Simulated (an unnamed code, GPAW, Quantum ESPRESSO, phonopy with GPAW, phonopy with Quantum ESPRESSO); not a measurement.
## NaAl (Pm-3m): frozen phonons in the unit cell

Is this structure of NaAl (Pm-3m) stable at the zone centre, and do the programs agree?

Calculated with the unnamed code; DFT PBEsol, scalar-relativistic, plane waves, PAW (first level).

The structure was built from a prototype and need not be the compound's stable phase.

## (1) The starting structure

It takes space group Pm-3m (No. 221, cubic). The conventional cell has a = 3.704 Å, b = 3.704 Å, c = 3.704 Å, α = 90.00°, β = 90.00°, γ = 90.00°. Nearest to Al lie 8 Na at 3.21 Å. Nearest to Na lie 8 Al at 3.21 Å. Farther neighbours are not listed.

## (2) A probe with smearing

A cheap run with smearing and empty bands tells whether the crystal has a gap, which sets the smearing width and the k meshes later on.

File input.yaml:

```yaml
crystal:
  lattice:
    - [3.70418324, 0.0, 0.0]
    - [0.0, 3.70418324, 0.0]
    - [0.0, 0.0, 3.70418324]
  atoms:
    - { symbol: Al, position: [0.0, 0.0, 0.0] }
    - { symbol: Na, position: [0.5, 0.5, 0.5] }
kpoints:
  mp_grid: { grid: [6, 6, 6] }
hamiltonian:
  xc: pbesol
scf:
  occupations: { method: gaussian, width: 0.1 }
output:
  forces: true
  stress: true
  eigenvalues: true
```

On the command line:

```sh
dft run input.yaml --threads 2 --pin off --max-ram 5120MiB --backend cpu --events-out ev --progress --plain --runs-dir out
```

Numbers of over 12 decimals in the logs are rounded to 6 here.

Log:

```text
Engine: dft, aarch64-unknown-linux-gnu
Pseudopotentials: kind: paw
Pseudopotential: Al, paw, valence charge 3, recommended cutoff 420 eV (normal), Al.paw
Pseudopotential: Na, paw, valence charge 9, recommended cutoff 420 eV (normal), Na.paw
Functional definition: PBEsol
  exchange = pbesol_x
  correlation = pbesol_c
Crystal: 2 atoms, lattice volume = 50.825 Å³
Basis set: ecut = 420 eV, 1021 PW (Γ), exchange–correlation on 50×50×50 points (8 copies of the dense FFT grid, shifted against one another)
Bands: 10, of which v1, the nominal top of the filled ones, is band 6 counted from 1 (5 counted from 0)
Symmetry: 48 space group operations
Space group: Pm-3m (ITA 221), of the structure as read, at distance tolerance 3.7e-5 Å
k-points: 20 of 216
Non-local potential: Al, projectors of the file, l = 0: 2, l = 1: 2, l = 2: 1
Non-local potential: Na, projectors of the file, l = 0: 3, l = 1: 2, l = 2: 1
[...]
E_smearing   = -0.008054  (= −TS)
  E_closure    = -0.000000  (closes the sum)
  Σ components = -1999.656028   (vs F -1999.656028, Δ=0.00e0)
--- Forces (eV/Å), atoms counted from 1 ---
  atom   1  Al     0.00000000     0.00000000     0.00000000
  atom   2  Na     0.00000000     0.00000000     0.00000000
  max |Σ_I F_I| component: 8.41e-30 eV/Å
--- Stress (GPa, compression-positive) ---
       -2.374075       0.000000       0.000000
        0.000000      -2.374075      -0.000000
        0.000000       0.000000      -2.374075
  P = ⅓ Tr σ = -2.3741 GPa (-23.741 kbar)
--- Band table (eV; the first three rows and the last of 20) ---
  k-point 0: bands = ["-48.2244", "-20.3101", "-20.3101", "-20.3101", "-3.2094", "6.7204", "6.7204", "6.7204", "7.9702", "7.9702"]
  k-point 1: bands = ["-48.2242", "-20.3165", "-20.3095", "-20.3095", "-2.9298", "4.4194", "6.9213", "6.9213", "8.2535", "9.3758"]
  k-point 2: bands = ["-48.2238", "-20.3293", "-20.3083", "-20.3083", "-2.1498", "2.0310", "7.4401", "7.4401", "9.0652", "10.3393"]
  k-point 19: bands = ["-48.2221", "-20.3287", "-20.3287", "-20.3287", "2.0922", "3.7164", "3.7164", "3.7164", "6.5808", "6.5808"]
[key lines of the parts left out:]
SCF converged after 6 iterations
Free energy (F): -1999.656028 eV
Fermi energy:    3.310351 eV
```

It took 0.53 s on 2 threads of Arm Neoverse V1, shared host; peak memory 0.26 GiB; 0.92 s of CPU time.

Worked out from the results:

| Property | Result |
| --- | --- |
| pressure | -2.374 GPa |
| volume per atom | 25.41 Å³ |
| gap on the k-mesh | 0 eV |

No gap opens on this mesh, so smearing is kept; the start stands at -2.4 GPa.

## (3) Relaxing the cell and atoms

Harmonic phonons need atoms free of forces, and the cell at zero pressure is wanted, so the reference level first brings cell and atoms to rest.

input.yaml: that of step 2 with these lines changed.

```diff
@@ -9,3 +9,3 @@
 kpoints:
-  mp_grid: { grid: [6, 6, 6] }
+  mp_grid: { grid: [10, 10, 10] }
 hamiltonian:
@@ -18 +18,6 @@
   eigenvalues: true
+relax:
+  adjacent_minimum: "off"
+  f_tol: 0.005
+  max_steps: 80
+  cell: { stress_tol: 0.05 }
```

Log:

```text
[...]
Crystal: 2 atoms, lattice volume = 50.825 Å³
Basis set: ecut = 420 eV, 1021 PW (Γ), exchange–correlation on 50×50×50 points (8 copies of the dense FFT grid, shifted against one another)
Bands: 10, of which v1, the nominal top of the filled ones, is band 6 counted from 1 (5 counted from 0)
Symmetry: 48 space group operations
[...]
k-points: 56 of 1000
[...]
SCF iter   1: F=—  HF=-1999.669597 eV  |F-HF|=—  |Δ(HF+E_count)|=         —  Δρ=2.28e-3  dr2=1.54e-3  ethr=1.77e-3  ⟨swp⟩=5.3  Hψ=3589  notcnv=0
[...]
SCF iter   6: F=-1999.668622 eV  HF=-1999.668622 eV  |F-HF|=3.39e-9  |Δ(HF+E_count)|=   2.89e-8  Δρ=2.14e-6  dr2=5.25e-9  ethr=8.33e-10  ⟨swp⟩=4.6  Hψ=1728  notcnv=0
SCF 1 converged in 6 iterations: F = -1999.668622 eV  dr2 = 5.25e-9
[...]
relax step   1: F+E_penalty+E_count = -1999.66862218 eV  Δ(F+E_penalty+E_count) = +0.000e0 eV  max|allowed force component| = 2.104e-30 eV/Å  Δτ_max = 0.0000 Å  P = -2.361 GPa  Ω = 50.825 Å³  (6 SCF iters, dr2 threshold 1.00e-7 eV, accepted)
[...]
relax step   2: F+E_penalty+E_count = -1999.70094220 eV  Δ(F+E_penalty+E_count) = -3.232e-2 eV  max|allowed force component| = 3.165e-29 eV/Å  Δτ_max = 0.0000 Å  P = -1.377 GPa  Ω = 48.111 Å³  energy of the carried Pulay correction = +2.142e-4 eV  (4 SCF iters, dr2 threshold 2.00e-7 eV, accepted)
[...]
relax step   4: F+E_penalty+E_count = -1999.71364273 eV  Δ(F+E_penalty+E_count) = -5.844e-4 eV  max|allowed force component| = 3.131e-30 eV/Å  Δτ_max = 0.0000 Å  P = -0.036 GPa  Ω = 45.416 Å³  energy of the carried Pulay correction = +4.389e-4 eV  (3 SCF iters, dr2 threshold 2.00e-7 eV, accepted)
[...]
relax step   5: F+E_penalty+E_count = -1999.71329136 eV  Δ(F+E_penalty+E_count) = +3.514e-4 eV  max|allowed force component| = 5.284e-30 eV/Å  Δτ_max = 0.0000 Å  P = -0.041 GPa  Ω = 45.416 Å³  stress off target by 4.06e-2 GPa  SCF on the basis re-selected at this cell (its energy is not comparable with the rows above)  (4 SCF iters)
basis re-selected at this cell: Δ(F+E_penalty+E_count) = +3.514e-4 eV, ΔP = -0.005 GPa vs the last step (what re-selecting the basis moved, of the pressure what is left beyond the Pulay correction that the steps carried, after the strain that the cell walked since its last selection, with what the two solves' SCF thresholds leave and, on support functions, any second-order correction that the steps lacked; it is no measure of the basis error at this ecutwfc). The dense FFT grid was sized anew with the basis: this SCF ran on 24×24×24 points, the steps before it on 25×25×25, so part of this shift can come from that change (see relax.cell in the input reference). [rest of the remark cut]
SCF converged after 4 iterations
Free energy (F): -1999.713291 eV
[...]
Internal energy: -1999.708741 eV  (E = F + TS)
E sigma→0 (E₀):  -1999.711016 eV
Entropy (-TS):   -0.004550 eV (-2.275 meV/atom)
Fermi energy:    4.180553 eV
[...]
--- Stress (GPa, compression-positive) ---
       -0.040572       0.000000       0.000000
        0.000000      -0.040572       0.000000
        0.000000       0.000000      -0.040572
  P = ⅓ Tr σ = -0.0406 GPa (-0.406 kbar)
--- Band table (eV; the first three rows and the last of 56) ---
[...]
--- Relaxed structure (4 steps of the walk, 4 accepted, 1 SCFs on fresh bases) ---
  F+E_penalty+E_count = -1999.71329136 eV   max|allowed force component| = 5.284e-30 eV/Å   (the final SCF, on the basis selected at the relaxed cell)
  cell:  # Å, volume = 45.4164 Å³
    - [3.567830, 0, 0]
    - [0, 3.567830, 0.0]
    - [0, 0.0, 3.567830]
  atoms:
    - { symbol: Al, position: [0, 0, 0] }
    - { symbol: Na, position: [0.5, 0.5, 0.5] }
```

Elapsed: 4.8 s, on 2 threads; peak memory 0.31 GiB; 9.1 s of CPU time.

The steps of the relaxation:

| step | energy less that of the first step (eV) | largest force component (eV/Å) | pressure (GPa) | volume (Å³) |
| --- | --- | --- | --- | --- |
| 1 | 0.0000 | 0.0000 | -2.36 | 50.82 |
| 2 | -0.0323 | 0.0000 | -1.38 | 48.11 |
| 3 | -0.0444 | 0.0000 | 0.36 | 44.77 |
| 4 | -0.0450 | 0.0000 | -0.04 | 45.42 |
| 5* | -0.0447 | 0.0000 | -0.04 | 45.42 |

Relaxation steps marked * repeat the geometry before them on a plane-wave basis chosen anew for their cell, so energy and pressure can jump there.

The run keeps the 48 symmetry operations that it works with, so distortions that break them were not tested.

| conventional cell, symmetrised | before | after | change |
| --- | --- | --- | --- |
| a (Å) | 3.704 | 3.568 | -3.7 % |
| b (Å) | 3.704 | 3.568 | -3.7 % |
| c (Å) | 3.704 | 3.568 | -3.7 % |
| volume (Å³/atom) | 25.41 | 22.71 | -10.6 % |

Final coordinates:

```
Al Na
1.0
     3.56783    0.00000    0.00000
     0.00000    3.56783    0.00000
     0.00000    0.00000    3.56783
Al Na
1 1
Direct
  0.00000 0.00000 0.00000
  0.50000 0.50000 0.50000
```

Worked out from the results:

```yaml
pressure: -0.04057 GPa
volume_per_atom: 22.71 Å³
```

## (4) Relaxation

The search is taken up again from its last cell.

input.yaml, the sections that differ from step 3:

```yaml
crystal:
  lattice:
    - [3.5678296391, 0.0, 0.0]
    - [0.0, 3.5678296391, 0.0]
    - [0.0, 0.0, 3.5678296391]
  atoms:
    - { symbol: Al, position: [0.0, 0.0, 0.0] }
    - { symbol: Na, position: [0.5, 0.5, 0.5] }
output:
  forces: true
  stress: true
  eigenvalues: true
  write_density: true
  write_potential: true
  elf: true
  volumetric_format: npy
# kpoints, hamiltonian, scf, relax: as in step 3
```

Log:

```text
[...]
Crystal: 2 atoms, lattice volume = 45.416 Å³
Basis set: ecut = 420 eV, 895 PW (Γ), exchange–correlation on 48×48×48 points (8 copies of the dense FFT grid, shifted against one another)
Bands: 10, of which v1, the nominal top of the filled ones, is band 6 counted from 1 (5 counted from 0)
Symmetry: 48 space group operations
[...]
k-points: 56 of 1000
[...]
SCF iter   1: F=—  HF=-1999.714570 eV  |F-HF|=—  |Δ(HF+E_count)|=         —  Δρ=2.52e-3  dr2=2.08e-3  ethr=1.77e-3  ⟨swp⟩=5.2  Hψ=3518  notcnv=0
[...]
SCF iter   6: F=-1999.713291 eV  HF=-1999.713291 eV  |F-HF|=2.16e-8  |Δ(HF+E_count)|=   2.11e-7  Δρ=6.91e-6  dr2=3.07e-8  ethr=8.33e-10  ⟨swp⟩=9.1  Hψ=4043  notcnv=0
SCF 1 converged in 6 iterations: F = -1999.713291 eV  dr2 = 3.07e-8
  Residual-converged pass: ⟨swp⟩=1.0  Hψ=786  notcnv=0  max |occ|·‖R‖ = 7.0e-9 eV (tolerance 1.0e-8 eV)  dr2=3.07e-8  dr2_onsite=5.50e-9  max |Δocc| = 1.7e-10
[...]
relax step   1: F+E_penalty+E_count = -1999.71329135 eV  Δ(F+E_penalty+E_count) = +0.000e0 eV  max|allowed force component| = 7.453e-30 eV/Å  Δτ_max = 0.0000 Å  P = -0.041 GPa  Ω = 45.416 Å³  (6 SCF iters, dr2 threshold 1.00e-7 eV, accepted)
[...]
SCF 2 converged in 4 iterations: F = -1999.713291 eV  dr2 = 7.86e-12
relax step   2: F+E_penalty+E_count = -1999.71329136 eV  Δ(F+E_penalty+E_count) = -6.357e-9 eV  max|allowed force component| = 2.627e-29 eV/Å  Δτ_max = 0.0000 Å  P = -0.041 GPa  Ω = 45.416 Å³  stress off target by 4.06e-2 GPa  SCF on the basis re-selected at this cell (its energy is not comparable with the rows above)  (4 SCF iters)
basis re-selected at this cell: Δ(F+E_penalty+E_count) = -6.357e-9 eV, ΔP = +0.000 GPa vs the last step (what re-selecting the basis moved, of the pressure what is left beyond the Pulay correction that the steps carried, after the strain that the cell walked since its last selection, with what the two solves' SCF thresholds leave and, on support functions, any second-order correction that the steps lacked; it is no m [...]
SCF converged after 4 iterations
Free energy (F): -1999.713291 eV
[...]
Internal energy: -1999.708741 eV  (E = F + TS)
E sigma→0 (E₀):  -1999.711016 eV
Entropy (-TS):   -0.004550 eV (-2.275 meV/atom)
Fermi energy:    4.180553 eV
[...]
--- Stress (GPa, compression-positive) ---
       -0.040575       0.000000       0.000000
        0.000000      -0.040575       0.000000
        0.000000       0.000000      -0.040575
  P = ⅓ Tr σ = -0.0406 GPa (-0.406 kbar)
--- Band table (eV; the first three rows and the last of 56) ---
[...]
--- Relaxed structure (1 steps of the walk, 1 accepted, 1 SCFs on fresh bases) ---
[...]
cell:  # Å, volume = 45.4164 Å³
    - [3.5678296391, 0.0, 0.0]
    - [0.0, 3.5678296391, 0.0]
    - [0.0, 0.0, 3.5678296391]
  atoms:
    - { symbol: Al, position: [0.0, 0.0, 0.0] }
    - { symbol: Na, position: [0.5, 0.5, 0.5] }
```

Elapsed: 1.9 s, on 2 threads; peak memory 0.3 GiB.

Little changed from the start: no atom moved by 0.005 Å and no cell edge by 0.1 %.

Worked out from the results:

- pressure: -0.04058 GPa

## (5) Tight relaxation

Linear response wants forces and stress near zero, so the relaxation is tightened. Mesh or smearing change with it, which can move the cell a little.

input.yaml, the sections that differ from step 4:

```yaml
scf:
  occupations: { method: methfessel_paxton, width: 0.15 }
output:
  forces: true
  stress: true
  eigenvalues: true
relax:
  adjacent_minimum: "off"
  f_tol: 0.001
  max_steps: 60
  cell: { stress_tol: 0.01 }
# crystal, kpoints, hamiltonian: as in step 4
```

Log:

```text
[...]
Crystal: 2 atoms, lattice volume = 45.416 Å³
Basis set: ecut = 420 eV, 895 PW (Γ), exchange–correlation on 48×48×48 points (8 copies of the dense FFT grid, shifted against one another)
Bands: 10, of which v1, the nominal top of the filled ones, is band 6 counted from 1 (5 counted from 0)
Symmetry: 48 space group operations
[...]
k-points: 56 of 1000
[...]
SCF iter   1: F=—  HF=-1999.712683 eV  |F-HF|=—  |Δ(HF+E_count)|=         —  Δρ=2.52e-3  dr2=2.06e-3  ethr=1.77e-3  ⟨swp⟩=5.2  Hψ=3396  notcnv=0
[...]
SCF iter   6: F=-1999.711450 eV  HF=-1999.711450 eV  |F-HF|=2.08e-8  |Δ(HF+E_count)|=   2.07e-7  S|Δr|=    0.00e0  Δρ=6.77e-6  dr2=2.94e-8  ethr=8.33e-10  ⟨swp⟩=5.4  Hψ=2773  notcnv=0
SCF 1 converged in 6 iterations: F = -1999.711450 eV  dr2 = 2.94e-8
[...]
relax step   1: F+E_penalty+E_count = -1999.71144986 eV  Δ(F+E_penalty+E_count) = +0.000e0 eV  max|allowed force component| = 3.277e-29 eV/Å  Δτ_max = 0.0000 Å  P = -0.053 GPa  Ω = 45.416 Å³  (6 SCF iters, dr2 threshold 1.00e-7 eV, accepted)
[...]
relax step   2: F+E_penalty+E_count = -1999.71146803 eV  Δ(F+E_penalty+E_count) = -1.817e-5 eV  max|allowed force component| = 7.313e-30 eV/Å  Δτ_max = 0.0000 Å  P = -0.021 GPa  Ω = 45.363 Å³  energy of the carried Pulay correction = +5.823e-6 eV  (3 SCF iters, dr2 threshold 6.94e-9 eV, accepted)
[...]
relax step   4: F+E_penalty+E_count = -1999.71146608 eV  Δ(F+E_penalty+E_count) = +8.291e-6 eV  max|allowed force component| = 5.818e-30 eV/Å  Δτ_max = 0.0000 Å  P = -0.000 GPa  Ω = 45.327 Å³  stress off target by 1.11e-4 GPa  SCF on the basis re-selected at this cell (its energy is not comparable with the rows above)  (6 SCF iters)
[...]
SCF converged after 6 iterations
Stability not checked: this state was not tested for a lower state beside it, because cold or Methfessel-Paxton smearing, or corrected tetrahedra, fill the levels in a way that the test cannot read (fill_not_monotonic; see scf.lower_state_search)
Free energy (F): -1999.711466 eV
[...]
Internal energy: -1999.710831 eV  (E = F + TS)
E sigma→0 (E₀):  -1999.711307 eV
Entropy (-TS):   -0.000635 eV (-0.318 meV/atom)
Fermi energy:    4.192774 eV
[...]
--- Stress (GPa, compression-positive) ---
       -0.000111      -0.000000       0.000000
       -0.000000      -0.000111       0.000000
        0.000000       0.000000      -0.000111
  P = ⅓ Tr σ = -0.0001 GPa (-0.001 kbar)
--- Band table (eV; the first three rows and the last of 56) ---
[...]
--- Relaxed structure (3 steps of the walk, 3 accepted, 1 SCFs on fresh bases) ---
[...]
cell:  # Å, volume = 45.3266 Å³
    - [3.565479, 0, 0]
    - [0, 3.565479, 0]
    - [0, 0, 3.565479]
  atoms:
    - { symbol: Al, position: [0, 0, 0] }
    - { symbol: Na, position: [0.5, 0.5, 0.5] }
```

It took 3.2 s on 2 threads; peak memory 0.3 GiB.

Little changed from the start: no atom moved by 0.005 Å and no cell edge by 0.1 %.

Worked out from the results:

| Quantity | Value |
| --- | --- |
| pressure | -1.11e-4 GPa |
| volume per atom | 22.66 Å³ |

The pressure is down to 1.1e-4 GPa, small enough for phonons.

## (6) Linear response in the unnamed code

Linear response needs no supercell and no finite shift, so it serves as the reference.

File input.yaml:

```yaml
crystal:
  lattice:
    - [3.5654785339, 0.0, 0.0]
    - [0.0, 3.5654785339, 0.0]
    - [0.0, 0.0, 3.5654785339]
  atoms:
    - { symbol: Al, position: [0.0, 0.0, 0.0] }
    - { symbol: Na, position: [0.5, 0.5, 0.5] }
kpoints:
  mp_grid: { grid: [10, 10, 10] }
hamiltonian:
  xc: pbesol
scf:
  occupations: { method: fermi_dirac, width: 0.1 }
output:
  eigenvalues: true
phonons:
  method: dfpt
```

Log:

```text
[...]
Crystal: 2 atoms, lattice volume = 45.327 Å³
Basis set: ecut = 420 eV, 895 PW (Γ), exchange–correlation on 48×48×48 points (8 copies of the dense FFT grid, shifted against one another)
Bands: 10, of which v1, the nominal top of the filled ones, is band 6 counted from 1 (5 counted from 0)
Symmetry: 48 space group operations
k-points: 126 of 1000 (irreducible under 8 space group operations, time reversal used)
[...]
SCF iter   1: F=—  HF=-1999.725635 eV  |F-HF|=—  |Δ(HF+E_count)|=         —  Δρ=2.54e-3  dr2=2.13e-3  ethr=1.77e-3  ⟨swp⟩=5.2  Hψ=7865  notcnv=0
[...]
SCF iter   8: F=-1999.724352 eV  HF=-1999.724352 eV  |F-HF|=6.59e-12  |Δ(HF+E_count)|=  7.89e-10  Δρ=1.15e-7  dr2=8.26e-12  ethr=1.00e-12  ⟨swp⟩=4.1  Hψ=5677  notcnv=0
SCF 1 converged in 8 iterations: F = -1999.724352 eV  dr2 = 8.26e-12
[...]
DFPT response loops at Γ: preconditioner auto → Kerker (q_TF=auto, 2.186 Å⁻¹) (partly filled bands, converged f_vac=0.000); β = 1.00, the filter's whole step (`scf.mixing.beta` (0.50) is not read by the response loops under this deck's `scf.mixing.preconditioner`; to damp them name `kerker` or `kerker_dos`, under which they read `scf.mixing.beta`, and type it under 1.00, their step now; both keys bind the ground state too); Broyden in place of MSR1
SCF converged after 8 iterations
Free energy (F): -1999.724352 eV
[...]
Internal energy: -1999.697961 eV  (E = F + TS)
E sigma→0 (E₀):  -1999.711156 eV
Entropy (-TS):   -0.026391 eV (-13.195 meV/atom)
Fermi energy:    4.184348 eV
[...]
--- Band table (eV; the first three rows and the last of 126) ---
[...]
--- Phonons (Γ-DFPT): 2 representative perturbations + reference, on 126 of 1000 k-points (Σ response iterations 6) ---
  k mesh reduced under 8 symmetry operations, with k and −k counted as one. Each operation leaves every solved perturbation unchanged. A smaller set is not used because it would not reduce the number of displacements times k-points to solve
  ASR residual: 1.270e-4 → 0.000e0 eV/Å²; symmetrization residual: 2.883e-6 eV/Å²
  ASR residual per site (eV/Å²): 6.86e-6 1.27e-4
  Γ frequencies (cm⁻¹): 0.00 0.00 0.00 225.65 225.65 225.65
  non-analytic LO–TO correction: not included (Born effective charges unavailable; polar crystals: no LO–TO splitting at Γ)
```

It took 5.7 s on 2 threads; peak memory 0.43 GiB; 11 s of CPU time.

Numbers from this step:

| Property | Result |
| --- | --- |
| sum-rule residual before enforcement | 1.27e-4 eV/Å² |
| highest optical zone-centre mode (no LO-TO term) | 225.7 cm⁻¹ |
| lowest optical zone-centre mode | 225.7 cm⁻¹ |

No LO-TO term; unit eigenvectors of the mass-weighted matrix. The modes at Γ (shares of kinetic energy by element, %):

| mode | frequency (cm⁻¹) | symmetry | Al % | Na % |
| --- | --- | --- | --- | --- |
| 1 | 0.0 | T1u | 54 | 46 |
| 2 | 0.0 | T1u | 54 | 46 |
| 3 | 0.0 | T1u | 54 | 46 |
| 4 | 225.7 | T1u | 46 | 54 |
| 5 | 225.7 | T1u | 46 | 54 |
| 6 | 225.7 | T1u | 46 | 54 |

Displacements in mode 5 (225.7 cm⁻¹), the largest set to 1:
```
Al1  0.00  0.00 -0.85
Na2  0.00  0.00  1.00
```

The lowest optical mode at Γ lies at 226 cm⁻¹.

(Continued in part 2 of 2.)

[Host names and launcher messages were left out of these logs when they were recorded.]

[Logs are printed without paths, hosts, clocks, repeated set-up lines and the standing remarks that a program may print on its own settings, such as how far it seeks lower states.]

[Hosts, paths, dates, database ids (printed as entryN), source tags and the programs' standing remarks are cut or masked in the printed files.]

[This study's Quantum ESPRESSO runs used version 7.5.]
